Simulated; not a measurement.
# Quasiparticle gap of Ga2Se3 (alpha (ferroelectric) quintuple layer)

Aim: the quasiparticle gap of Ga2Se3 (alpha (ferroelectric) quintuple layer), starting from HSE06.

Program: the unnamed code. Level of theory: HSE06, then G0W0 on it, plane waves, PAW. Results are calculated unless marked as measured.

## 1. The starting structure

The cell holds 5 atoms: 3 Se and 2 Ga. Cell: a = 3.842 Å, b = 3.842 Å, c = 35.900 Å, α = 90.0°, β = 90.0°, γ = 120.0°. Vacuum lies along c.

The structure was relaxed with PBE. The runs that relaxed it are not among those shown. The Coulomb interaction is cut off across the vacuum.

The logs state that the PAW files were generated under PBE.

## 2. The starting point: HSE06

HSE06 mixes in a quarter of exact exchange at short range.

This step: DFT, HSE06, plane waves, PAW; PAW set soft_1.

Contents of input.yaml:

```yaml
crystal:
  lattice:
    - [3.8423570834, 0.0, 0.0]
    - [-1.9211785417, 3.3275788446, 0.0]
    - [0.0, 0.0, 35.9]
  atoms:
    - { symbol: Se, position: [0.0, 0.0, 0.5884270315] }
    - { symbol: Ga, position: [0.3333333333, 0.6666666667, 0.556571838] }
    - { symbol: Se, position: [0.3333333333, 0.6666666667, 0.4908311595] }
    - { symbol: Ga, position: [0.6666666667, 0.3333333333, 0.4462090722] }
    - { symbol: Se, position: [0.0, 0.0, 0.4115729685] }
  periodic: [true, true, false]
kpoints:
  mp_grid: { grid: [3, 3, 1] }
  band_path:
    path:
      - [0.0, 0.0, 0.0]
      - [0.5, 0.0, 0.0]
      - [0.3333333333, 0.3333333333, 0.0]
      - [0.15, 0.0, 0.0]
    npoints: 1
hamiltonian:
  xc: hse06
  pseudopotentials: { kind: paw, paw: { folder: soft_1 } }
scf:
  occupations: { method: fixed }
  n_extra_bands: 5
  convergence: { dr2_threshold: 1.0e-10 }
output:
  eigenvalues: true
  write_density: true
  write_potential: true
  elf: true
  volumetric_format: npy
```

Command:

```console
> dft run input.yaml --threads 4 --pin off --max-ram 17510MiB --backend cpu --events-out ev --progress --plain --runs-dir out
```

Numbers of over 12 decimals in the logs are rounded to 6 here.

The program printed:

```text
scf.n_extra_bands = 5 over 37 filled bands (N_el = 74.0): the run solves 42 bands
exact exchange: scf.exx.singularity resolves to wigner_seitz, which cuts the screened interaction at the faces of the exchange supercell's Wigner-Seitz cell, so that each pair interacts once, at the shortest of its separations (the periodic images that this leaves out come, for a point-like exchange hole, to about 0.001 eV on a filled level). The cut falls within the interaction's reach, and what an exchange supercel [...]
Engine: dft, aarch64-unknown-linux-gnu
Pseudopotentials: kind: paw
Pseudopotential: Se, paw, valence charge 16, recommended cutoff 420 eV (normal), soft_1/Se.paw
Pseudopotential: Ga, paw, valence charge 13, recommended cutoff 420 eV (normal), soft_1/Ga.paw
Functional definition: HSE06
  parameter a = 0.25
  parameter omega = 0.11/bohr
  exchange = pbe_x - a*pbe_x_sr(omega) + a*exact_x_sr(omega)
  correlation = pbe_c
davidson cushion auto → on  (no smearing: the cushion is to keep the highest requested band from converging to the state above it; pin scf.eigensolver.cushion to override)
Crystal: 5 atoms, lattice volume = 459.008 Å³
Basis set: ecut = 420 eV, 8927 PW (Γ)
Bands: 42, of which v1, the nominal top of the filled ones, is band 37 counted from 1 (36 counted from 0)
Symmetry: 6 space group operations
Space group: P3m1 (ITA 156), of the structure as read, at distance tolerance 7.7e-5 Å
k-points: 3 of 9 (time reversal used)
Non-local potential: Se, projectors of the file, l = 0: 2, l = 1: 2, l = 2: 3, l = 3: 1
Non-local potential: Ga, projectors of the file, l = 0: 2, l = 1: 2, l = 2: 3, l = 3: 1
PAW form: soft (Blöchl's): semilocal exchange-correlation on the pseudo side does not see the compensation charge
PAW frozen core: Se, regenerated for the run's functional, and the local potential with it (the file was generated under x = pbe(κ = 0.804, μ = 0.219515), c = pbe(β = 0.066725))
PAW frozen core: Ga, regenerated for the run's functional, and the local potential with it (the file was generated under x = pbe(κ = 0.804, μ = 0.219515), c = pbe(β = 0.066725))
PAW one-centre angular grid: Se, 590 points (default); XC on 64 Gauss nodes
PAW one-centre angular grid: Ga, 590 points (default); XC on 64 Gauss nodes
Initial density: superposition of atomic densities (neutral atoms: chi_scale 0, normalization atom)
Initial wavefunctions: pseudopotential atomic-orbital guess
Functional: x = pbe(κ = 0.804, μ = 0.219515), c = pbe(β = 0.066725), warm-up for x = pbe(κ = 0.804, μ = 0.219515) + 0.25 (exact − pbe) at short range (hse, ω = 0.207870 Å⁻¹), c = pbe(β = 0.066725); HSE06 as pw.x's `hse` composes it (authors' and Libxc's form: `xc: wpbeh`)
iter 1 solved again at ethr=3.56e-3 eV; its pass at ethr=1.00e-1 eV (dr2=2.63e0 eV) is discarded
SCF iter   1: F=—  HF=-23975.819068 eV  |F-HF|=—  |Δ(HF+E_count)|=         —  Δρ=2.04e-2  dr2=2.50e0  ethr=3.56e-3  ⟨swp⟩=5.3  Hψ=687  notcnv=0
preconditioner: auto → none  [insulator: Δε(μ)=1.775 eV  Ē_g=12.780 eV  n_scr=64 (ndim 8)  ℏωp=11.5 eV  f_vac=0.722]
SCF iter   2: F=—  HF=-23977.453302 eV  |F-HF|=—  |Δ(HF+E_count)|=    1.63e0  Δρ=2.65e-2  dr2=1.23e2  ethr=3.38e-3  ⟨swp⟩=6.7  Hψ=347  notcnv=0  defer=4  recentre
SCF iter   3: F=—  HF=-23975.855466 eV  |F-HF|=—  |Δ(HF+E_count)|=    1.60e0  Δρ=1.78e-2  dr2=4.04e0  ethr=3.38e-3  ⟨swp⟩=4.7  Hψ=326  notcnv=0
SCF iter   4: F=—  HF=-23975.620131 eV  |F-HF|=—  |Δ(HF+E_count)|=   2.35e-1  Δρ=1.50e-2  dr2=2.43e0  ethr=3.38e-3  ⟨swp⟩=2.0  Hψ=279  notcnv=0
SCF iter   5: F=—  HF=-23975.428077 eV  |F-HF|=—  |Δ(HF+E_count)|=   1.92e-1  Δρ=1.11e-2  dr2=1.25e0  ethr=3.28e-3  ⟨swp⟩=2.0  Hψ=279  notcnv=0
SCF iter   6: F=—  HF=-23975.333626 eV  |F-HF|=—  |Δ(HF+E_count)|=   9.45e-2  Δρ=4.62e-3  dr2=3.49e-1  ethr=1.69e-3  ⟨swp⟩=3.7  Hψ=296  notcnv=0
SCF iter   7: F=—  HF=-23975.521384 eV  |F-HF|=—  |Δ(HF+E_count)|=   1.88e-1  Δρ=7.01e-3  dr2=6.73e0  ethr=4.72e-4  ⟨swp⟩=4.7  Hψ=315  notcnv=0  recentre
SCF iter   8: F=—  HF=-23975.391286 eV  |F-HF|=—  |Δ(HF+E_count)|=   1.30e-1  Δρ=2.52e-3  dr2=8.43e-1  ethr=4.72e-4  ⟨swp⟩=2.7  Hψ=282  notcnv=0
SCF iter   9: F=—  HF=-23975.373414 eV  |F-HF|=—  |Δ(HF+E_count)|=   1.79e-2  Δρ=2.23e-3  dr2=6.66e-1  ethr=4.72e-4  ⟨swp⟩=2.0  Hψ=279  notcnv=0
[...]
SCF 1 stopped early in 15 iterations: F = -23975.308294 eV  dr2 = 7.82e-5
  greatest PAW one-centre occupation: 1.000 electrons in one spin orbital (limit 2), on the Se atom at site 4 (counted from 0), in its partial waves of l = 2
Initial density: handed on by an earlier stage of this run
Initial wavefunctions: those handed on with the density
Functional: x = pbe(κ = 0.804, μ = 0.219515) + 0.25 (exact − pbe) at short range (hse, ω = 0.207870 Å⁻¹), c = pbe(β = 0.066725); HSE06 as pw.x's `hse` composes it (authors' and Libxc's form: `xc: wpbeh`)
Exchange kernel: α = 0.2500, screened, ω = 0.2079 Å⁻¹, Wigner–Seitz truncation, v(0) = 977.3095 eV·Å³, q-mesh 3×3×1, nearest image of the exchange supercell L = 11.53 Å, pair-density grid 18×18×150, without the augmentation charges, whose exchange is taken in its separable form by FFT convolution over the k-point mesh (sized by the pseudopotential files, 24×24×240 at the most), smooth part of the exact exchange by density-matrix convolution
Frozen-core exchange: fock
[...]
preconditioner: auto → none  [insulator: Δε(μ)=2.012 eV  Ē_g=15.570 eV  n_scr=64 (ndim 8)  ℏωp=11.5 eV  f_vac=0.728]
[...]
SCF 2 stopped early in 7 iterations: F = -23980.923840 eV  dr2 = 1.10e-5
  greatest PAW one-centre occupation: 1.000 electrons in one spin orbital (limit 2), on the Se atom at site 2 (counted from 0), in its partial waves of l = 2
hybrid outer 1: dexx = +2.963e-2 eV, tail = 2.43e-4 eV
Exchange kernel: α = 0.2500, screened, ω = 0.2079 Å⁻¹, Wigner–Seitz truncation, v(0) = 977.3095 eV·Å³, q-mesh 3×3×1, nearest image of the exchange supercell L = 11.53 Å, pair-density grid 18×18×150, without the augmentation charges, whose exchange is taken in its separable form by FFT convolution over the k-point mesh (sized by the pseudopotential files, 24×24×240 at the most), smooth part of the exact exchange by density-matrix convolution
Frozen-core exchange: fock
SCF iter   1: F=—  HF=-23980.923704 eV  |F-HF|=—  |Δ(HF+E_count)|=         —  Δρ=3.23e-5  dr2=7.38e-6  ethr=1.64e-6  ⟨swp⟩=4.3  Hψ=293  notcnv=0
preconditioner: auto → none  [insulator: Δε(μ)=1.957 eV  Ē_g=15.454 eV  n_scr=64 (ndim 8)  ℏωp=11.5 eV  f_vac=0.728]
SCF iter   2: F=—  HF=-23980.923712 eV  |F-HF|=—  |Δ(HF+E_count)|=   7.89e-6  Δρ=2.49e-5  dr2=2.94e-6  ethr=9.13e-9  ⟨swp⟩=5.0  Hψ=510  notcnv=0
SCF iter   3: F=—  HF=-23980.923711 eV  |F-HF|=—  |Δ(HF+E_count)|=   7.54e-7  Δρ=9.85e-6  dr2=3.36e-7  ethr=3.57e-9  ⟨swp⟩=3.0  Hψ=315  notcnv=0
SCF iter   4: F=—  HF=-23980.923712 eV  |F-HF|=—  |Δ(HF+E_count)|=   3.95e-7  Δρ=3.61e-6  dr2=3.80e-7  ethr=3.92e-10  ⟨swp⟩=5.7  Hψ=359  notcnv=0
SCF iter   5: F=—  HF=-23980.923712 eV  |F-HF|=—  |Δ(HF+E_count)|=   3.81e-9  Δρ=2.64e-6  dr2=3.01e-7  ethr=3.92e-10  ⟨swp⟩=4.3  Hψ=323  notcnv=0
iter 6 solved again at ethr=3.28e-11 eV; its pass at ethr=3.92e-10 eV (dr2=2.42e-8 eV) is discarded
SCF iter   6: F=—  HF=-23980.923712 eV  |F-HF|=—  |Δ(HF+E_count)|=   5.08e-8  Δρ=8.49e-7  dr2=2.88e-8  ethr=3.28e-11  ⟨swp⟩=3.3  Hψ=585  notcnv=0
SCF iter   7: F=—  HF=-23980.923712 eV  |F-HF|=—  |Δ(HF+E_count)|=   4.33e-9  Δρ=3.05e-7  dr2=1.30e-9  ethr=3.22e-11  ⟨swp⟩=3.7  Hψ=305  notcnv=0
SCF iter   8: F=—  HF=-23980.923712 eV  |F-HF|=—  |Δ(HF+E_count)|=   6.02e-9  Δρ=2.60e-7  dr2=1.61e-9  ethr=1.93e-12 (applied; sched 1.00e-12)  ⟨swp⟩=7.3  Hψ=441  notcnv=0
SCF iter   9: F=-23980.923712 eV  HF=-23980.923712 eV  |F-HF|=3.60e-10  |Δ(HF+E_count)|=  2.80e-10  Δρ=6.81e-8  dr2=4.94e-11  ethr=1.34e-12 (applied; sched 1.00e-12)  ⟨swp⟩=3.7  Hψ=313  notcnv=0
SCF 3 converged in 9 iterations: F = -23980.923712 eV  dr2 = 4.94e-11
hybrid outer 2: dexx = +4.069e-6 eV, tail = 1.43e-7 eV, Δε = 4.61e-3 eV (about 1.73e-4 eV left of the loop's levels)
NSCF: frozen V_eff on 4 k-points
WARN: The output density's exchange-correlation potential varies sharply where the density is thin. Do not read a vacuum level from v_tot or v_xc, or from such a field of the output density. On a cell that repeats whose density bears no net charge and no dipole along the vacuum's axis use v_es (v_loc + v_h of the components); under efield.dipole_correction with no amplitude use v_es + v_field, which holds any externa [...]
hybrid SCF converged: 2 outer / 16 inner (+15 warm-up), last move |dexx| = 4.07e-6 eV, tail = 1.43e-7 eV
Stability not checked: this state was not tested for a lower state beside it, because the functional holds exact exchange (a hybrid, or Hartree-Fock), whose exchange loop this test does not read (fock_operator; see scf.lower_state_search)
Free energy (F): -23980.923711 eV
Frozen-core exchange: fock
Harris-Foulkes:  -23980.923711 eV  (|F-HF|=3.60e-10)
Internal energy: -23980.923711 eV  (E = F + TS)
E sigma→0 (E₀):  -23980.923711 eV
Fermi energy:    -6.174173 eV
--- Per-component energies (eV) ---
  E_band       = -2453.174640
  E_kinetic    = 550.643978
  E_local      = -250102.664950  (includes V_loc(G=0)·N_el)
  E_nonlocal   = -1248.784856
  E_hartree    = 125169.693131
  E_xc         = -306.637865
  E_vxc        = -305.189988  (∫ρ·V_xc dr)
  E_exx        = -300.935819  (= α·E_x^exact, valence–valence)
  E_paw        = -10154.625812  (= ΣΔE_a)
  E_vpaw       = -1084.691407  (= ΣTr[D̂ρ^β])
  E_aug_tail   = -0.001585  (compensation charges beyond the density's cutoff)
  E_ewald      = 112415.378479
  E_core_change = -2.988412  (= ΣΔE_core)
  E_smearing   = -0.000000  (= −TS)
  E_closure    = -0.000000  (closes the sum)
  Σ components = -23980.923711   (vs F -23980.923711, Δ=1.82e-11)
--- Band table (eV) ---
  k-point 0: bands = [... 33 lower, -6.3955, -6.3955, -6.2475, -6.2475, -4.2176, -3.1709, -1.4319, -0.8914, ... 1 higher]
  k-point 1: bands = [... 33 lower, -8.0404, -7.9519, -7.0474, -6.1742, -3.7277, -3.0981, -1.8996, -0.3659, ... 1 higher]
  k-point 2: bands = [... 33 lower, -8.9071, -8.5608, -8.0205, -6.4714, -3.2002, -2.5791, -0.9137, -0.0206, ... 1 higher]
  the weakly bound empty levels are not read free of the cell's end (exact_exchange)
```

It took 90 s on 4 threads of Arm Neoverse V1, shared host; peak memory 3.1 GiB; 5.6 min of CPU time.

In the SCF lines HF is the Harris–Foulkes energy and dr2 the Hartree energy of the density residual, in eV; the loop may stop once dr2 is under the threshold and the program's other checks hold. Hψ counts applications of the Hamiltonian.

Numbers from this step:

```yaml
gap: 1.792 eV
valence_top_at: k = (0.150, 0.000, 0.000)
conduction_bottom_at: Γ
least_direct_gap: 2.030 eV
cell_height: 35.90 Å
thickness_between_outer_atoms: 6.349 Å
ionisation_potential_top_face: 5.403 eV
electron_affinity_top_face: 3.611 eV
exact_exchange_fraction: 0.25
```

Over mesh and listed points the gap is 1.792 eV, from k = (0.150, 0.000, 0.000) to k = Γ. The least direct gap found is 2.030 eV, at k = Γ. On the 3×3×1 mesh alone the same run gives 1.957 eV, so that mesh misses an edge of HSE06: 1.957 − 1.792 = +0.165 eV. The program's warnings for this run: metallic iterate; xc potential rough in thin density.

Valence density in the ca plane at fractional y = 0.667, with atoms of Ga and Se within 0.2 Å of it. It is the smooth field of the valence electrons, not physical close to the nuclei.

Values in e/Å³, 6 rows by 16 columns, each cell a mean:
```
 0  0  0  0  0  0  0  0  0  0  0  0  0  0  0  0
 0  0  0  0  0  0  0  0  0  0  0  0  0  0  0  0
 0  0  0  0  0  0  0  0  0  0  1  0  1  0  0  0
 0  0  0  0  0  0  0  0  0  1 17  1 13  2  0  0
 0  0  0  0  0  0  0  0  0  1  9  1  7  1  0  0
 0  0  0  0  0  0  0  0  0  0  0  0  0  0  0  0
```
Columns run along c (16.0 Å, from fractional 0.21 to 0.65 of the cell), rows up along a (3.8 Å). Atoms in or near the plane, at fractional coordinates: Ga at (0.56, 0.33), Se at (0.49, 0.33).

ELF in the ca plane at fractional y = 0.667, with atoms of Ga and Se within 0.2 Å of it. It is the smooth field of the valence electrons, not physical close to the nuclei.

Ten even steps from '0' (0.00) to '9' (0.82), each cell a mean:
```
00000000000000024688998532233321013678887642
00000000000000125789998532111000013678888752
00000000000000024678897532345421113678887642
00000000000000002356665323799875322357664310
00000000000000000011221125999987422223321000
00000000000000000000000026864588420012100000
00000000000000000000000026841388410012100000
00000000000000000000000026875688420012210000
00000000000000000122222125999987422234432100
00000000000000012456666423689864223467765321
```
Columns run along c (16.0 Å, from fractional 0.21 to 0.65 of the cell), rows up along a (3.8 Å). Atoms in or near the plane, at fractional coordinates: Ga at (0.56, 0.33), Se at (0.49, 0.33).

(Continued in part 2 of 2.)

[Paths, hosts, dates, memory and timing lines, banners, echoed tables and standing remarks are left out of the program output.]

[Logs are printed without paths, hosts, clocks, repeated set-up lines and the standing remarks that a program may print on its own settings, such as how far it seeks lower states.]

[Runs of the session that timed out or met a known fault of the program may be left out.]

[Cells called generated may have been cut or substituted from an entry of the Crystallography Open Database or the Materials Project.]

[Hosts, paths, dates, database ids (printed as entryN), source tags and the programs' standing remarks are cut or masked in the printed files.]
